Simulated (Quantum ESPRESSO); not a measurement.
# Al(100) under a row of overlayers, part 7 of 8

Wanted: work-function changes of Al(100) along a row of adsorbates.

Quantum ESPRESSO 7.5; plane-wave DFT, PBE, GBRV ultrasoft pseudopotentials.

So far. Step 9 (Ground state, Se overlayer): Inside the slab this potential holds the local part of the pseudopotentials, which can be repulsive at the nuclei; only its value in the vacuum has a meaning of its own. Step 10 (Projections on atomic orbitals, Se overlayer): The atomic orbitals miss 1.4 % of the occupied states; for empty states the projections can miss much more.

## 11. Relaxing the ions, Te overlayer

System of this step: Al(100), 5 layers, one monolayer of Te on hollow sites. The cell holds 6 atoms: 5 Al and 1 Te. Its edges and angles: a = 2.864 Å, b = 2.864 Å, c = 27.100 Å, α = 90.0°, β = 90.0°, γ = 90.0°. It derives from Al. Vacuum lies along c.

Input file Te.relax.in:

```
&control
  prefix = 'Te.relax'
  outdir = './out'
  pseudo_dir = './pseudo'
  nstep = 40
  forc_conv_thr = 0.001
  calculation = 'relax'
/
&system
  ibrav = 0
  nat = 6
  ntyp = 2
  ecutwfc = 40
  ecutrho = 200
  occupations = 'smearing'
  smearing = 'mv'
  degauss = 0.02
/
&electrons
  conv_thr = 1e-07
  mixing_beta = 0.4
  electron_maxstep = 120
  mixing_mode = 'local-TF'
/
&ions
/
ATOMIC_SPECIES
  Al  26.9815  al_pbe_v1.uspp.F.UPF
  Te  127.6000  te_pbe_v1.uspp.F.UPF
CELL_PARAMETERS angstrom
  2.86378246380552 0.00000000000000 0.00000000000000
  0.00000000000000 2.86378246380552 0.00000000000000
  0.00000000000000 0.00000000000000 27.10000000000000
ATOMIC_POSITIONS crystal
  Al  0.000000000000 0.000000000000 0.306273062731 0 0 0
  Al  0.500000000000 0.500000000000 0.380996309963 0 0 0
  Al  0.000000000000 0.000000000000 0.455719557196 0 0 0
  Al  0.500000000000 0.500000000000 0.530442804428
  Al  0.000000000000 0.000000000000 0.605166051661
  Te  0.500000000000 0.500000000000 0.664751578788
K_POINTS automatic
  8 8 1 0 0 0
```

Started as:

```console
$ OMP_NUM_THREADS=1 mpirun -n 4 pw.x -nk 4 -in Te.relax.in > Te.relax.out
```

Log:

```text
[banner, memory and clock lines left out]
Program PWSCF v.7.5 starts
[...]
Message from routine setup:
[...]
number of electrons       =        21.00
     number of Kohn-Sham states=           15
     kinetic-energy cutoff     =      40.0000  Ry
     charge density cutoff     =     200.0000  Ry
[...]
number of k points=    15  Marzari-Vanderbilt smearing, width (Ry)=  0.0200
[...]
Dense  grid:    71623 G-vectors     FFT dimensions: (  25,  25, 240)
[...]
negative rho (up, down):  1.927E-04 0.000E+00
     Starting wfcs are   24 randomized atomic wfcs
[...]
negative rho (up, down):  2.285E-06 0.000E+00
[...]
estimated scf accuracy    <       1.49808405 Ry
[...]
negative rho (up, down):  3.491E-05 0.000E+00
[...]
estimated scf accuracy    <       0.77226853 Ry
[...]
negative rho (up, down):  6.021E-05 0.000E+00
[...]
estimated scf accuracy    <       0.03031996 Ry
[...]
estimated scf accuracy    <       0.01392284 Ry
[...]
estimated scf accuracy    <       0.01272695 Ry
[...]
negative rho (up, down):  1.380E-05 0.000E+00
[...]
estimated scf accuracy    <       0.00810197 Ry
[...]
negative rho (up, down):  1.180E-06 0.000E+00
[...]
estimated scf accuracy    <       0.00326705 Ry
[...]
negative rho (up, down):  1.026E-03 0.000E+00
[...]
estimated scf accuracy    <       0.00133237 Ry
[...]
negative rho (up, down):  5.381E-03 0.000E+00
[...]
estimated scf accuracy    <       0.00082658 Ry
[...]
negative rho (up, down):  4.458E-03 0.000E+00
[...]
estimated scf accuracy    <       0.00064738 Ry
[...]
negative rho (up, down):  2.559E-03 0.000E+00
[...]
estimated scf accuracy    <       0.00013390 Ry
[...]
negative rho (up, down):  2.100E-03 0.000E+00
[...]
estimated scf accuracy    <       0.00004679 Ry
[...]
negative rho (up, down):  4.849E-04 0.000E+00
[...]
estimated scf accuracy    <       0.00002207 Ry
[...]
negative rho (up, down):  5.204E-04 0.000E+00
[...]
estimated scf accuracy    <       0.00000684 Ry
[...]
negative rho (up, down):  3.102E-04 0.000E+00
[...]
estimated scf accuracy    <       0.00000178 Ry
[...]
negative rho (up, down):  2.551E-04 0.000E+00
[...]
estimated scf accuracy    <       0.00000094 Ry
[...]
negative rho (up, down):  2.394E-04 0.000E+00
[...]
the Fermi energy is     2.1825 ev
!    total energy              =     -59.83704681 Ry
     estimated scf accuracy    <       0.00000008 Ry
     smearing contrib. (-TS)   =      -0.00015231 Ry
     internal energy E=F+TS    =     -59.83689450 Ry
[...]
one-electron contribution =    -464.78564484 Ry
     hartree contribution      =     238.40536733 Ry
     xc contribution           =     -36.19878387 Ry
     ewald contribution        =     202.74216688 Ry
     convergence has been achieved in  17 iterations
     negative rho (up, down):  2.394E-04 0.000E+00
[...]
Total force =     0.216212     Total SCF correction =     0.000332
[...]
negative rho (up, down):  2.119E-04 0.000E+00
[...]
negative rho (up, down):  2.156E-04 0.000E+00
[...]
estimated scf accuracy    <       0.00496023 Ry
[...]
negative rho (up, down):  2.244E-04 0.000E+00
[...]
estimated scf accuracy    <       0.00136455 Ry
[...]
negative rho (up, down):  2.355E-04 0.000E+00
[...]
estimated scf accuracy    <       0.00020908 Ry
[...]
negative rho (up, down):  2.442E-04 0.000E+00
[...]
estimated scf accuracy    <       0.00001210 Ry
[...]
negative rho (up, down):  2.457E-04 0.000E+00
[...]
estimated scf accuracy    <       0.00000325 Ry
[...]
negative rho (up, down):  2.443E-04 0.000E+00
[...]
estimated scf accuracy    <       0.00000060 Ry
[...]
negative rho (up, down):  2.384E-04 0.000E+00
[...]
estimated scf accuracy    <       0.00000035 Ry
[...]
negative rho (up, down):  2.315E-04 0.000E+00
[...]
estimated scf accuracy    <       0.00000013 Ry
[...]
negative rho (up, down):  2.164E-04 0.000E+00
[...]
the Fermi energy is     2.1584 ev
!    total energy              =     -59.87379809 Ry
     estimated scf accuracy    <       0.00000002 Ry
     smearing contrib. (-TS)   =      -0.00167662 Ry
     internal energy E=F+TS    =     -59.87212147 Ry
[...]
one-electron contribution =    -459.48695374 Ry
     hartree contribution      =     235.77542225 Ry
     xc contribution           =     -36.14069432 Ry
     ewald contribution        =     199.98010434 Ry
     convergence has been achieved in   9 iterations
     negative rho (up, down):  2.164E-04 0.000E+00
[...]
Total force =     0.137416     Total SCF correction =     0.000286
[...]
negative rho (up, down):  2.037E-04 0.000E+00
[...]
negative rho (up, down):  2.152E-04 0.000E+00
[...]
estimated scf accuracy    <       0.01718634 Ry
[...]
negative rho (up, down):  2.421E-04 0.000E+00
[...]
estimated scf accuracy    <       0.00602772 Ry
[...]
negative rho (up, down):  2.564E-04 0.000E+00
[...]
estimated scf accuracy    <       0.00004797 Ry
[...]
negative rho (up, down):  2.670E-04 0.000E+00
[...]
estimated scf accuracy    <       0.00002881 Ry
[...]
negative rho (up, down):  2.664E-04 0.000E+00
[...]
estimated scf accuracy    <       0.00000469 Ry
[...]
negative rho (up, down):  2.575E-04 0.000E+00
[...]
estimated scf accuracy    <       0.00000222 Ry
[...]
negative rho (up, down):  2.461E-04 0.000E+00
[...]
estimated scf accuracy    <       0.00000052 Ry
[...]
negative rho (up, down):  2.256E-04 0.000E+00
[...]
estimated scf accuracy    <       0.00000033 Ry
[...]
negative rho (up, down):  2.074E-04 0.000E+00
[...]
the Fermi energy is     2.1389 ev
!    total energy              =     -59.90058848 Ry
     estimated scf accuracy    <       0.00000004 Ry
     smearing contrib. (-TS)   =      -0.00161532 Ry
     internal energy E=F+TS    =     -59.89897315 Ry
[...]
one-electron contribution =    -453.40634688 Ry
     hartree contribution      =     232.73296498 Ry
     xc contribution           =     -36.08497128 Ry
     ewald contribution        =     196.85938002 Ry
     convergence has been achieved in   9 iterations
     negative rho (up, down):  2.074E-04 0.000E+00
[...]
Total force =     0.085760     Total SCF correction =     0.000173
[...]
negative rho (up, down):  3.078E-04 0.000E+00
[...]
negative rho (up, down):  2.613E-04 0.000E+00
[...]
estimated scf accuracy    <       0.00710346 Ry
[...]
estimated scf accuracy    <       0.00000002 Ry
     smearing contrib. (-TS)   =      -0.00042178 Ry
     internal energy E=F+TS    =     -59.93214465 Ry
[...]
one-electron contribution =    -420.23019008 Ry
     hartree contribution      =     216.04334914 Ry
     xc contribution           =     -35.95618394 Ry
     ewald contribution        =     180.21088023 Ry
     convergence has been achieved in  10 iterations
     negative rho (up, down):  1.789E-04 0.000E+00
[...]
Total force =     0.027881     Total SCF correction =     0.000175
[...]
negative rho (up, down):  1.812E-04 0.000E+00
[...]
negative rho (up, down):  1.832E-04 0.000E+00
[...]
estimated scf accuracy    <       0.00083881 Ry
[...]
negative rho (up, down):  1.895E-04 0.000E+00
[...]
estimated scf accuracy    <       0.00033200 Ry
[...]
negative rho (up, down):  1.923E-04 0.000E+00
[...]
estimated scf accuracy    <       0.00000673 Ry
[...]
negative rho (up, down):  1.955E-04 0.000E+00
[...]
estimated scf accuracy    <       0.00000241 Ry
[...]
negative rho (up, down):  1.950E-04 0.000E+00
[...]
estimated scf accuracy    <       0.00000136 Ry
[...]
negative rho (up, down):  1.936E-04 0.000E+00
[...]
estimated scf accuracy    <       0.00000014 Ry
[...]
negative rho (up, down):  1.919E-04 0.000E+00
[...]
estimated scf accuracy    <       0.00000023 Ry
[...]
negative rho (up, down):  1.883E-04 0.000E+00
[...]
estimated scf accuracy    <       0.00000003 Ry
[...]
negative rho (up, down):  1.827E-04 0.000E+00
[...]
the Fermi energy is     1.8409 ev
!    total energy              =     -59.93383091 Ry
     estimated scf accuracy    <          6.0E-09 Ry
     smearing contrib. (-TS)   =      -0.00065410 Ry
     internal energy E=F+TS    =     -59.93317681 Ry
[...]
one-electron contribution =    -416.60125984 Ry
     hartree contribution      =     214.22893981 Ry
     xc contribution           =     -35.94577976 Ry
     ewald contribution        =     178.38492298 Ry
     convergence has been achieved in   9 iterations
     negative rho (up, down):  1.827E-04 0.000E+00
[...]
Total force =     0.021954     Total SCF correction =     0.000048
[...]
negative rho (up, down):  1.761E-04 0.000E+00
[...]
negative rho (up, down):  1.803E-04 0.000E+00
[...]
estimated scf accuracy    <       0.00146032 Ry
[...]
negative rho (up, down):  1.875E-04 0.000E+00
[...]
estimated scf accuracy    <       0.00057291 Ry
[...]
negative rho (up, down):  1.880E-04 0.000E+00
[...]
estimated scf accuracy    <       0.00001583 Ry
[...]
negative rho (up, down):  1.888E-04 0.000E+00
[...]
estimated scf accuracy    <       0.00000302 Ry
[...]
negative rho (up, down):  1.888E-04 0.000E+00
[...]
estimated scf accuracy    <       0.00000039 Ry
[...]
negative rho (up, down):  1.881E-04 0.000E+00
[...]
estimated scf accuracy    <       0.00000012 Ry
[...]
negative rho (up, down):  1.860E-04 0.000E+00
[...]
estimated scf accuracy    <       0.00000008 Ry
[...]
negative rho (up, down):  1.782E-04 0.000E+00
[...]
the Fermi energy is     1.8579 ev
!    total energy              =     -59.93519460 Ry
     estimated scf accuracy    <          7.7E-09 Ry
     smearing contrib. (-TS)   =      -0.00118156 Ry
     internal energy E=F+TS    =     -59.93401305 Ry
[...]
one-electron contribution =    -413.35615038 Ry
     hartree contribution      =     212.60813982 Ry
     xc contribution           =     -35.93399275 Ry
     ewald contribution        =     176.74799027 Ry
     convergence has been achieved in   8 iterations
     negative rho (up, down):  1.782E-04 0.000E+00
[...]
Total force =     0.019262     Total SCF correction =     0.000095
[...]
negative rho (up, down):  1.749E-04 0.000E+00
[...]
negative rho (up, down):  1.767E-04 0.000E+00
[...]
estimated scf accuracy    <       0.00109621 Ry
[...]
negative rho (up, down):  1.823E-04 0.000E+00
[...]
estimated scf accuracy    <       0.00044345 Ry
[...]
negative rho (up, down):  1.798E-04 0.000E+00
[...]
the Fermi energy is     1.8771 ev
!    total energy              =     -59.93616849 Ry
     estimated scf accuracy    <          2.8E-09 Ry
     smearing contrib. (-TS)   =      -0.00147112 Ry
     internal energy E=F+TS    =     -59.93469737 Ry
[...]
one-electron contribution =    -411.85599446 Ry
     hartree contribution      =     211.86061628 Ry
     xc contribution           =     -35.92605912 Ry
     ewald contribution        =     175.98673994 Ry
     convergence has been achieved in   9 iterations
     negative rho (up, down):  1.745E-04 0.000E+00
[...]
Total force =     0.021344     Total SCF correction =     0.000056
[...]
negative rho (up, down):  1.871E-04 0.000E+00
[...]
negative rho (up, down):  1.797E-04 0.000E+00
[...]
estimated scf accuracy    <       0.00147846 Ry
[...]
negative rho (up, down):  1.858E-04 0.000E+00
[...]
estimated scf accuracy    <       0.00060302 Ry
[...]
negative rho (up, down):  1.824E-04 0.000E+00
[...]
estimated scf accuracy    <       0.00001207 Ry
[...]
negative rho (up, down):  1.818E-04 0.000E+00
[...]
estimated scf accuracy    <       0.00000283 Ry
[...]
negative rho (up, down):  1.807E-04 0.000E+00
[...]
estimated scf accuracy    <       0.00000025 Ry
[...]
negative rho (up, down):  1.797E-04 0.000E+00
[...]
estimated scf accuracy    <       0.00000019 Ry
[...]
negative rho (up, down):  1.792E-04 0.000E+00
[...]
estimated scf accuracy    <       0.00000015 Ry
[...]
negative rho (up, down):  1.791E-04 0.000E+00
[...]
estimated scf accuracy    <       0.00000002 Ry
[...]
negative rho (up, down):  1.783E-04 0.000E+00
[...]
the Fermi energy is     1.8995 ev
!    total energy              =     -59.93721655 Ry
     estimated scf accuracy    <          4.2E-09 Ry
     smearing contrib. (-TS)   =      -0.00156180 Ry
     internal energy E=F+TS    =     -59.93565475 Ry
[...]
one-electron contribution =    -409.97873651 Ry
     hartree contribution      =     210.92514973 Ry
     xc contribution           =     -35.91668204 Ry
     ewald contribution        =     175.03461407 Ry
     convergence has been achieved in   9 iterations
     negative rho (up, down):  1.783E-04 0.000E+00
[...]
Total force =     0.023941     Total SCF correction =     0.000082
[...]
negative rho (up, down):  2.248E-04 0.000E+00
[...]
negative rho (up, down):  1.805E-04 0.000E+00
[...]
estimated scf accuracy    <       0.00207231 Ry
[...]
negative rho (up, down):  1.768E-04 0.000E+00
[...]
estimated scf accuracy    <       0.00087517 Ry
[...]
negative rho (up, down):  1.759E-04 0.000E+00
[...]
estimated scf accuracy    <       0.00001022 Ry
[...]
negative rho (up, down):  1.763E-04 0.000E+00
[...]
estimated scf accuracy    <       0.00000252 Ry
[...]
negative rho (up, down):  1.767E-04 0.000E+00
[...]
estimated scf accuracy    <       0.00000042 Ry
[...]
negative rho (up, down):  1.768E-04 0.000E+00
[...]
estimated scf accuracy    <       0.00000029 Ry
[...]
negative rho (up, down):  1.748E-04 0.000E+00
[...]
the Fermi energy is     1.9204 ev
!    total energy              =     -59.93865496 Ry
     estimated scf accuracy    <          9.0E-09 Ry
     smearing contrib. (-TS)   =      -0.00169250 Ry
     internal energy E=F+TS    =     -59.93696246 Ry
[...]
one-electron contribution =    -405.58829294 Ry
     hartree contribution      =     208.73451563 Ry
     xc contribution           =     -35.90046825 Ry
     ewald contribution        =     172.81728309 Ry
     convergence has been achieved in   7 iterations
     negative rho (up, down):  1.748E-04 0.000E+00
[...]
Total force =     0.025444     Total SCF correction =     0.000115
[...]
negative rho (up, down):  1.842E-04 0.000E
```

Elapsed: 4.2 min, on 4 MPI ranks of Arm Neoverse V1, shared host; peak memory 0.5 GiB; 17 min of CPU time.

Step by step:

```
step  energy less that of the first step (eV)  largest force (eV/Å)
   1                                   0.0000                3.9780
   2                                  -0.5000                2.5125
   3                                  -0.8645                1.6463
   4                                  -1.1126                0.6835
   5                                  -1.1683                0.6434
   6                                  -1.2199                0.6149
   7                                  -1.2738                0.5804
   8                                  -1.2996                0.6426
   9                                  -1.3168                0.5368
  10                                  -1.3354                0.3330
  11                                  -1.3486                0.4880
  12                                  -1.3629                0.5535
  13                                  -1.3824                0.5444
  14                                  -1.4079                0.4737
  15                                  -1.4394                0.3517
  16                                  -1.4774                0.2419
  17                                  -1.5153                0.1838
  18                                  -1.5257                0.1630
  19                                  -1.5303                0.1120
  20                                  -1.5340                0.0524
  21                                  -1.5355                0.0227
  22                                  -1.5356                0.0166
```

The atoms that moved most (Å):

```
atom     dx     dy     dz  length
 Te6  0.000  0.000  1.737   1.737
 Al5  0.000  0.000  0.067   0.067
 Al4  0.000  0.000  0.014   0.014
```

The relaxation lowers the energy by 256 meV an atom. On the free atoms the largest force ends at 0.017 eV/Å.

This step gave:

| Item | Value |
| --- | --- |
| free energy | -815.6601 eV |
| Fermi energy | 1.761 eV |

(Part 7 of 8 ends here.)

[Logs are printed without paths, hosts, clocks, repeated set-up lines and the standing remarks that a program may print on its own settings, such as how far it seeks lower states.]

[Hosts, paths, dates, database ids (printed as entryN), source tags and the programs' standing remarks are cut or masked in the printed files.]

[Maps of the electrostatic potential energy from the unnamed code leave out the sawtooth potential of an applied field or a dipole correction, so their vacuum need not be flat; planar profiles and work functions include it.]
